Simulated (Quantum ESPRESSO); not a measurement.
# HfO2 (Fm-3m): zone-centre phonons, part 3 of 4

Aim: the zone-centre modes of HfO2 (Fm-3m).

Quantum ESPRESSO 7.5; DFT LDA, scalar-relativistic, plane waves, PseudoDojo norm-conserving pseudopotentials.

So far. Step 6 (Modes with the sum rule): The rule moves no optical mode by more than 0.1 cm⁻¹. Step 7 (The LO-TO splitting (1 0 0)): The field moves one mode, from 259 to 645 cm⁻¹; the others stay.

## 9. Linear response at Γ, volume × 0.94

It starts from a fresh copy of the ground state of step 8.

File ph.in:

```
phonons
 &inputph
    prefix='x',
    outdir='./tmp',
    fildyn='s.dyn',
    tr2_ph=1.0d-18,
    epsil=.true.,
 /
0.000000000000 0.000000000000 0.000000000000
```

Command:

```bash
$ OMP_NUM_THREADS=1 mpirun -n 4 ph.x -nk 4 -in ph.in > ph.out
```

The log of the run:

```text
[banners, grids, parts of the stress and lines that vanish by symmetry left out]
[banner, memory and clock lines left out]
Program PHONON v.7.5

     ./tmp/x.save/

     IMPORTANT: XC functional enforced from input :
     Exchange-correlation= PW
                           (   1   4   0   0   0   0   0)
     Any further DFT definition will be discarded
     Please, verify this is what you really want

     G-vector sticks info

     Reading collected, re-writing distributed wavefunctions in ./tmp/

     Number and degeneracy of irreps per q-point
       N         xq(1)         xq(2)         xq(3)   N irreps
       1   0.000000000   0.000000000   0.000000000       3
        3   3   3

     Calculation of q =    0.0000000   0.0000000   0.0000000

     phonons

     bravais-lattice index     =            2
     lattice parameter (alat)  =       9.1849  a.u.
     unit-cell volume          =     193.7135 (a.u.)^3
     number of atoms/cell      =            3
     number of atomic types    =            2
     kinetic-energy cut-off    =      92.0000  Ry
     charge density cut-off    =     368.0000  Ry
     convergence threshold     =      1.0E-18
     beta                      =       0.7000
     number of iterations used =            4
     Exchange-correlation= PW
                           (   1   4   0   0   0   0   0)

     celldm(1)=    9.18488  celldm(2)=    0.00000  celldm(3)=    0.00000
     celldm(4)=    0.00000  celldm(5)=    0.00000  celldm(6)=    0.00000

     crystal axes: (cart. coord. in units of alat)
               a(1) = ( -0.5000  0.0000  0.5000 )
               a(2) = (  0.0000  0.5000  0.5000 )
               a(3) = ( -0.5000  0.5000  0.0000 )

     reciprocal axes: (cart. coord. in units 2 pi/alat)
               b(1) = ( -1.0000 -1.0000  1.0000 )
               b(2) = (  1.0000  1.0000  1.0000 )
               b(3) = ( -1.0000  1.0000 -1.0000 )

     Atoms inside the unit cell:

     Cartesian axes

     site n.  atom      mass           positions (alat units)
        1  Hf    178.4900   tau(    1) = (    0.00000    0.00000    0.00000  )
        2  O      15.9990   tau(    2) = (   -0.75000    0.75000    0.75000  )
        3  O      15.9990   tau(    3) = (   -0.25000    0.25000    0.25000  )

     Computing dynamical matrix for
                    q = (   0.0000000   0.0000000   0.0000000 )

     49 Sym.Ops. (with q -> -q+G )

     G cutoff =  786.3840  (  23049 G-vectors)     FFT grid: ( 40, 40, 40)
     number of k points=    29
                       cart. coord. in units 2pi/alat
        k(    1) = (   0.0000000   0.0000000   0.0000000), wk =   0.0039062
        k(    2) = (  -0.1250000   0.1250000  -0.1250000), wk =   0.0312500
        k(    3) = (  -0.2500000   0.2500000  -0.2500000), wk =   0.0312500
        [... further k-points left out ...]

     PseudoPot. # 1 for Hf read from file:
     ./pseudo/Hf.upf
     Pseudo is Norm-conserving + core correction, Zval = 12.0
     Using radial grid of 1618 points,  8 beta functions with:
                l(1) =   0
                l(2) =   0
                l(3) =   1
                l(4) =   1
                l(5) =   2
                l(6) =   2
                l(7) =   3
                l(8) =   3

     PseudoPot. # 2 for O  read from file:
     ./pseudo/O.upf
     Pseudo is Norm-conserving + core correction, Zval =  6.0
     Using radial grid of  926 points,  5 beta functions with:
                l(1) =   0
                l(2) =   0
                l(3) =   1
                l(4) =   1
                l(5) =   2

     Mode symmetry, O_h (m-3m)  point group:

     Electric field:
     Dielectric constant
     Born effective charges as d Force / d E

     Atomic displacements:
     There are    3 irreducible representations

     Representation     1      3 modes -  To be done

     Representation     2      3 modes -  To be done

     Representation     3      3 modes -  To be done

     Alpha used in Ewald sum =   2.8000

     Electric Fields Calculation

      iter #   1   av.it.:   7.1
      thresh= 1.000E-02 alpha_mix =  0.700 |ddv_scf|^2 =  1.448E-08

      iter #   2   av.it.:  14.2
      thresh= 1.203E-05 alpha_mix =  0.700 |ddv_scf|^2 =  3.315E-10

      iter #   3   av.it.:  14.3
      thresh= 1.821E-06 alpha_mix =  0.700 |ddv_scf|^2 =  1.505E-11

      iter #   4   av.it.:  14.3
      thresh= 3.879E-07 alpha_mix =  0.700 |ddv_scf|^2 =  4.255E-13

      iter #   5   av.it.:  14.1
      thresh= 6.523E-08 alpha_mix =  0.700 |ddv_scf|^2 =  1.232E-14

      iter #   6   av.it.:  13.7
      thresh= 1.110E-08 alpha_mix =  0.700 |ddv_scf|^2 =  2.433E-17

      iter #   7   av.it.:  14.3
      thresh= 4.933E-10 alpha_mix =  0.700 |ddv_scf|^2 =  1.255E-18

      iter #   8   av.it.:  14.7
      thresh= 1.120E-10 alpha_mix =  0.700 |ddv_scf|^2 =  3.380E-21

     End of electric fields calculation

          Dielectric constant in cartesian axis

          (       5.217079376      -0.000000000      -0.000000000 )
          (      -0.000000000       5.217079376       0.000000000 )
          (      -0.000000000       0.000000000       5.217079376 )

          Effective charges (d Force / dE) in cartesian axis without acoustic sum rule applied (asr)

           atom    1  Hf    Mean Z*:        5.58114
      Ex  (        5.58114        0.00000       -0.00000 )
      Ey  (        0.00000        5.58114        0.00000 )
      Ez  (       -0.00000        0.00000        5.58114 )
           atom    2  O     Mean Z*:       -2.79033
      Ex  (       -2.79033       -0.00000       -0.00000 )
      Ey  (       -0.00000       -2.79033       -0.00000 )
      Ez  (        0.00000       -0.00000       -2.79033 )
           atom    3  O     Mean Z*:       -2.79033
      Ex  (       -2.79033       -0.00000       -0.00000 )
      Ey  (       -0.00000       -2.79033       -0.00000 )
      Ez  (       -0.00000       -0.00000       -2.79033 )

          Effective charges Sum: Mean:        0.00047
              0.00047       -0.00000       -0.00000
             -0.00000        0.00047       -0.00000
             -0.00000       -0.00000        0.00047

          Effective charges (d Force / dE) in cartesian axis with asr applied:
           atom    1  Hf    Mean Z*:        5.58098
      E*x (        5.58098        0.00000        0.00000 )
      E*y (        0.00000        5.58098        0.00000 )
      E*z (       -0.00000        0.00000        5.58098 )
           atom    2  O     Mean Z*:       -2.79049
      E*x (       -2.79049       -0.00000       -0.00000 )
      E*y (       -0.00000       -2.79049        0.00000 )
      E*z (        0.00000        0.00000       -2.79049 )
           atom    3  O     Mean Z*:       -2.79049
      E*x (       -2.79049       -0.00000        0.00000 )
      E*y (       -0.00000       -2.79049       -0.00000 )
      E*z (       -0.00000       -0.00000       -2.79049 )

     Representation #   1 modes #   1   2   3

     Self-consistent Calculation

      iter #   1   av.it.:   8.4
      thresh= 1.000E-02 alpha_mix =  0.700 |ddv_scf|^2 =  1.168E-06

      iter #   2   av.it.:  14.4
      thresh= 1.081E-04 alpha_mix =  0.700 |ddv_scf|^2 =  3.554E-08

      iter #   3   av.it.:  14.3
      thresh= 1.885E-05 alpha_mix =  0.700 |ddv_scf|^2 =  6.442E-11

      iter #   4   av.it.:  14.5
      thresh= 8.026E-07 alpha_mix =  0.700 |ddv_scf|^2 =  4.437E-13

      iter #   5   av.it.:  14.4
      thresh= 6.661E-08 alpha_mix =  0.700 |ddv_scf|^2 =  2.442E-15

      iter #   6   av.it.:  14.7
      thresh= 4.942E-09 alpha_mix =  0.700 |ddv_scf|^2 =  2.057E-17

[...]
End of self-consistent calculation

     Convergence has been achieved

     Representation #   2 modes #   4   5   6

     Self-consistent Calculation

[...]
End of self-consistent calculation

     Convergence has been achieved

     Representation #   3 modes #   7   8   9

     Self-consistent Calculation

[...]
iter #   2   av.it.:  14.4
      thresh= 1.052E-04 alpha_mix =  0.700 |ddv_scf|^2 =  5.523E-08

      iter #   3   av.it.:  14.4
      thresh= 2.350E-05 alpha_mix =  0.700 |ddv_scf|^2 =  3.338E-10

      iter #   4   av.it.:  14.2
      thresh= 1.827E-06 alpha_mix =  0.700 |ddv_scf|^2 =  9.535E-13

      iter #   5   av.it.:  14.2
      thresh= 9.765E-08 alpha_mix =  0.700 |ddv_scf|^2 =  2.680E-14

      iter #   6   av.it.:  14.1
      thresh= 1.637E-08 alpha_mix =  0.700 |ddv_scf|^2 =  1.955E-16

      iter #   7   av.it.:  14.0
      thresh= 1.398E-09 alpha_mix =  0.700 |ddv_scf|^2 =  1.049E-17

      iter #   8   av.it.:  14.2
      thresh= 3.238E-10 alpha_mix =  0.700 |ddv_scf|^2 =  4.409E-20

     End of self-consistent calculation

     Convergence has been achieved

     Number of q in the star =    1
     List of q in the star:
          1   0.000000000   0.000000000   0.000000000

          Dielectric constant in cartesian axis

          (       5.217079376      -0.000000000      -0.000000000 )
          (      -0.000000000       5.217079376       0.000000000 )
          (      -0.000000000       0.000000000       5.217079376 )

          Effective charges (d Force / dE) in cartesian axis without acoustic sum rule applied (asr)

           atom    1  Hf    Mean Z*:        5.58114
      Ex  (        5.58114        0.00000       -0.00000 )
      Ey  (        0.00000        5.58114        0.00000 )
      Ez  (       -0.00000        0.00000        5.58114 )
           atom    2  O     Mean Z*:       -2.79033
      Ex  (       -2.79033       -0.00000       -0.00000 )
      Ey  (       -0.00000       -2.79033       -0.00000 )
      Ez  (        0.00000       -0.00000       -2.79033 )
           atom    3  O     Mean Z*:       -2.79033
      Ex  (       -2.79033       -0.00000       -0.00000 )
      Ey  (       -0.00000       -2.79033       -0.00000 )
      Ez  (       -0.00000       -0.00000       -2.79033 )

          Effective charges Sum: Mean:        0.00047
              0.00047       -0.00000       -0.00000
             -0.00000        0.00047       -0.00000
             -0.00000       -0.00000        0.00047

          Effective charges (d Force / dE) in cartesian axis with asr applied:
           atom    1  Hf    Mean Z*:        5.58098
      E*x (        5.58098        0.00000        0.00000 )
      E*y (        0.00000        5.58098        0.00000 )
      E*z (       -0.00000        0.00000        5.58098 )
           atom    2  O     Mean Z*:       -2.79049
      E*x (       -2.79049       -0.00000       -0.00000 )
      E*y (       -0.00000       -2.79049        0.00000 )
      E*z (        0.00000        0.00000       -2.79049 )
           atom    3  O     Mean Z*:       -2.79049
      E*x (       -2.79049       -0.00000        0.00000 )
      E*y (       -0.00000       -2.79049       -0.00000 )
      E*z (       -0.00000       -0.00000       -2.79049 )

     Diagonalizing the dynamical matrix

     q = (    0.000000000   0.000000000   0.000000000 )

 **************************************************************************
     freq (    1) =       0.039532 [THz] =       1.318661 [cm-1]
     freq (    2) =       0.039532 [THz] =       1.318661 [cm-1]
     freq (    3) =       0.039532 [THz] =       1.318661 [cm-1]
     freq (    4) =       9.663151 [THz] =     322.328015 [cm-1]
     freq (    5) =       9.663151 [THz] =     322.328015 [cm-1]
     freq (    6) =       9.663151 [THz] =     322.328015 [cm-1]
     freq (    7) =      20.116919 [THz] =     671.028179 [cm-1]
     freq (    8) =      20.116919 [THz] =     671.028179 [cm-1]
     freq (    9) =      20.116919 [THz] =     671.028179 [cm-1]
 **************************************************************************

     Mode symmetry, O_h (m-3m)  point group:

     freq (   1-   3) =          1.3  [cm-1]   --> T_1u G_15  G_4- I
     freq (   4-   6) =        322.3  [cm-1]   --> T_1u G_15  G_4- I
     freq (   7-   9) =        671.0  [cm-1]   --> T_2g G_25' G_5+ R
```

Elapsed: 3.1 min, on 4 MPI ranks of Arm Neoverse V1, shared host; 12 min of CPU time.

This step gave:

```yaml
miss_of_the_charge_sum_rule: 4.80e-4 e
largest_acoustic_frequency_at_the_zone_centre_before_the_sum_rule: 1.32 cm⁻¹
highest_optical_zone_centre_mode_no_lo_to_term: 671.0 cm⁻¹
lowest_optical_zone_centre_mode: 322.3 cm⁻¹
mean_high_frequency_dielectric_constant: 5.217
largest_born_charge_in_size_third_of_the_trace: 5.581 e
```

Born charge (rows field, columns displacement), before the sum rule (e), principal values of the symmetric part by kind of site:

```tsv
atom	atoms with these values	low	middle	high	mean
Hf1	1	5.58	5.58	5.58	5.58
O2	2	-2.79	-2.79	-2.79	-2.79
```

In full for Hf1:

```
5.58 0.00 0.00
0.00 5.58 0.00
0.00 0.00 5.58
```

High-frequency dielectric tensor:

```
5.22 0.00 0.00
0.00 5.22 0.00
0.00 0.00 5.22
```

The highest optical mode without the LO-TO term lies at 671.0 cm⁻¹, and the lowest at 322.3 cm⁻¹.

## 10. Self-consistent run for the response, volume × 0.97

File scf.in:

```
 &control
    calculation='scf',
    prefix='x',
    outdir='./tmp',
    pseudo_dir='./pseudo',
    tprnfor=.true.,
    tstress=.true.,
 /
 &system
    ibrav=2,
    celldm(1)=9.28156587,
    nat=3,
    ntyp=2,
    ecutwfc=92.0,
    occupations='fixed',
    nbnd=14,
 /
 &electrons
    conv_thr=1.0d-12,
    mixing_beta=0.7,
    electron_maxstep=100,
 /
ATOMIC_SPECIES
 Hf    178.4900  Hf.upf
 O      15.9990  O.upf
ATOMIC_POSITIONS crystal
 Hf     0.000000000   0.000000000   0.000000000
 O      0.750000000   0.750000000   0.750000000
 O      0.250000000   0.250000000   0.250000000
K_POINTS automatic
 8 8 8 0 0 0
```

Command:

```bash
$ OMP_NUM_THREADS=1 mpirun -n 4 pw.x -nk 4 -in scf.in > scf.out
```

The log of the run:

```text
[banners, grids, parts of the stress and lines that vanish by symmetry left out]
[banner, memory and clock lines left out]
Program PWSCF v.7.5

[...]
kinetic-energy cutoff     =      92.0000  Ry
     charge density cutoff     =     368.0000  Ry
     scf convergence threshold =      1.0E-12
[...]
Exchange-correlation= SLA  PW   NOGX NOGC
                           (   1   4   0   0   0   0   0)
[...]
48 Sym. Ops., with inversion, found
[...]
number of k points=    29
[...]
End of self-consistent calculation
[...]
highest occupied, lowest unoccupied level (ev):    13.5955   17.4710
!    total energy              =    -179.41905965 Ry
[...]
convergence has been achieved in  21 iterations
[...]
atom    1 type  1   force =    -0.00000000   -0.00000000    0.00000000
     atom    2 type  2   force =     0.00000000    0.00000000   -0.00000000
     atom    3 type  2   force =    -0.00000000   -0.00000000    0.00000000
     Total force =     0.000000     Total SCF correction =     0.000000
[...]
total   stress  (Ry/bohr**3)                   (kbar)     P=       95.13
[...]
XML data file, charge density, pseudopotentials, collected wavefunctions
```

Run time: 18 s. Hardware: 4 MPI ranks; 71 s of CPU time.

Numbers from this step:

```
volume per atom   : 9.874 Å³
pressure          : 9.513 GPa
gap on the k-mesh : 3.876 eV
```

## 11. Linear response at Γ, volume × 0.97

It starts from a fresh copy of the ground state of step 10.

ph.in is that of step 9.

Command:

```bash
$ OMP_NUM_THREADS=1 mpirun -n 4 ph.x -nk 4 -in ph.in > ph.out
```

The log of the run:

```text
[banners, grids, parts of the stress and lines that vanish by symmetry left out]
[banner, memory and clock lines left out]
Program PHONON v.7.5

[...]
Exchange-correlation= PW
                           (   1   4   0   0   0   0   0)
[...]
kinetic-energy cut-off    =      92.0000  Ry
     charge density cut-off    =     368.0000  Ry
     convergence threshold     =      1.0E-18
[...]
Exchange-correlation= PW
                           (   1   4   0   0   0   0   0)
[...]
q = (   0.0000000   0.0000000   0.0000000 )
     49 Sym.Ops. (with q -> -q+G )
     G cutoff =  803.0278  (  23829 G-vectors)     FFT grid: ( 45, 45, 45)
     number of k points=    29
[...]
Mode symmetry, O_h (m-3m)  point group:
[...]
Dielectric constant
[...]
End of electric fields calculation
          Dielectric constant in cartesian axis
          (       5.219549251       0.000000000       0.000000000 )
[...]
Effective charges Sum: Mean:        0.00052
[...]
Effective charges (d Force / dE) in cartesian axis with asr applied:
           atom    1  Hf    Mean Z*:        5.56196
[...]
atom    2  O     Mean Z*:       -2.78098
[...]
atom    3  O     Mean Z*:       -2.78098
[...]
q = (    0.000000000   0.000000000   0.000000000 )
[...]
freq (    1) =       0.029651 [THz] =       0.989067 [cm-1]
     freq (    2) =       0.029651 [THz] =       0.989067 [cm-1]
     freq (    3) =       0.029651 [THz] =       0.989067 [cm-1]
     freq (    4) =       8.706793 [THz] =     290.427353 [cm-1]
     freq (    5) =       8.706793 [THz] =     290.427353 [cm-1]
     freq (    6) =       8.706793 [THz] =     290.427353 [cm-1]
     freq (    7) =      19.198078 [THz] =     640.378966 [cm-1]
     freq (    8) =      19.198078 [THz] =     640.378966 [cm-1]
     freq (    9) =      19.198078 [THz] =     640.378966 [cm-1]
[...]
Mode symmetry, O_h (m-3m)  point group:
     freq (   1-   3) =          1.0  [cm-1]   --> T_1u G_15  G_4- I
     freq (   4-   6) =        290.4  [cm-1]   --> T_1u G_15  G_4- I
     freq (   7-   9) =        640.4  [cm-1]   --> T_2g G_25' G_5+ R
```

Elapsed: 4.5 min, on 4 MPI ranks; 18 min of CPU time.

Numbers from this step:

| Quantity | Value |
| --- | --- |
| miss of the charge sum rule | 5.10e-4 e |
| largest acoustic frequency at the zone centre before the sum rule | 0.99 cm⁻¹ |
| highest optical zone-centre mode (no LO-TO term) | 640.4 cm⁻¹ |
| lowest optical zone-centre mode | 290.4 cm⁻¹ |
| mean high-frequency dielectric constant | 5.220 |
| largest Born charge in size (third of the trace) | 5.562 e |

Born charge (rows field, columns displacement), before the sum rule (e), principal values of the symmetric part by kind of site:

```tsv
atom	atoms with these values	low	middle	high	mean
Hf1	1	5.56	5.56	5.56	5.56
O2	2	-2.78	-2.78	-2.78	-2.78
```

In full for O2:

```
-2.78  0.00  0.00
 0.00 -2.78  0.00
 0.00  0.00 -2.78
```

The highest optical mode without the LO-TO term lies at 640.4 cm⁻¹, -30.6 from the run before, and the lowest at 290.4 cm⁻¹.

## 12. Ground state, volume × 1.03

scf.in: that of step 10 with these lines changed.

```diff
@@ -10,3 +10,3 @@
     ibrav=2,
-    celldm(1)=9.28156587,
+    celldm(1)=9.46912278,
     nat=3,
```

Command:

```bash
$ OMP_NUM_THREADS=1 mpirun -n 4 pw.x -nk 4 -in scf.in > scf.out
```

The log of the run:

```text
[banners, grids, parts of the stress and lines that vanish by symmetry left out]
[banner, memory and clock lines left out]
Program PWSCF v.7.5

[...]
kinetic-energy cutoff     =      92.0000  Ry
     charge density cutoff     =     368.0000  Ry
     scf convergence threshold =      1.0E-12
[...]
Exchange-correlation= SLA  PW   NOGX NOGC
                           (   1   4   0   0   0   0   0)
[...]
48 Sym. Ops., with inversion, found
[...]
number of k points=    29
[...]
End of self-consistent calculation
[...]
highest occupied, lowest unoccupied level (ev):    12.5404   16.2612
!    total energy              =    -179.41925886 Ry
[...]
convergence has been achieved in  25 iterations
[...]
atom    1 type  1   force =    -0.00000000   -0.00000000    0.00000000
     atom    2 type  2   force =     0.00000000    0.00000000    0.00000000
     atom    3 type  2   force =     0.00000000    0.00000000    0.00000000
     Total force =     0.000000     Total SCF correction =     0.000000
[...]
total   stress  (Ry/bohr**3)                   (kbar)     P=      -81.33
[...]
XML data file, charge density, pseudopotentials, collected wavefunctions
```

It took 22 s on 4 MPI ranks; 89 s of CPU time.

This step gave:

| Item | Value |
| --- | --- |
| volume per atom | 10.48 Å³ |
| pressure | -8.133 GPa |
| gap on the k-mesh | 3.721 eV |

[end of part 3 of 4]

[Host names and launcher messages were left out of these logs when they were recorded.]

[Logs are printed without paths, hosts, clocks, repeated set-up lines and the standing remarks that a program may print on its own settings, such as how far it seeks lower states.]

[Hosts, paths, dates, database ids (printed as entryN), source tags and the programs' standing remarks are cut or masked in the printed files.]
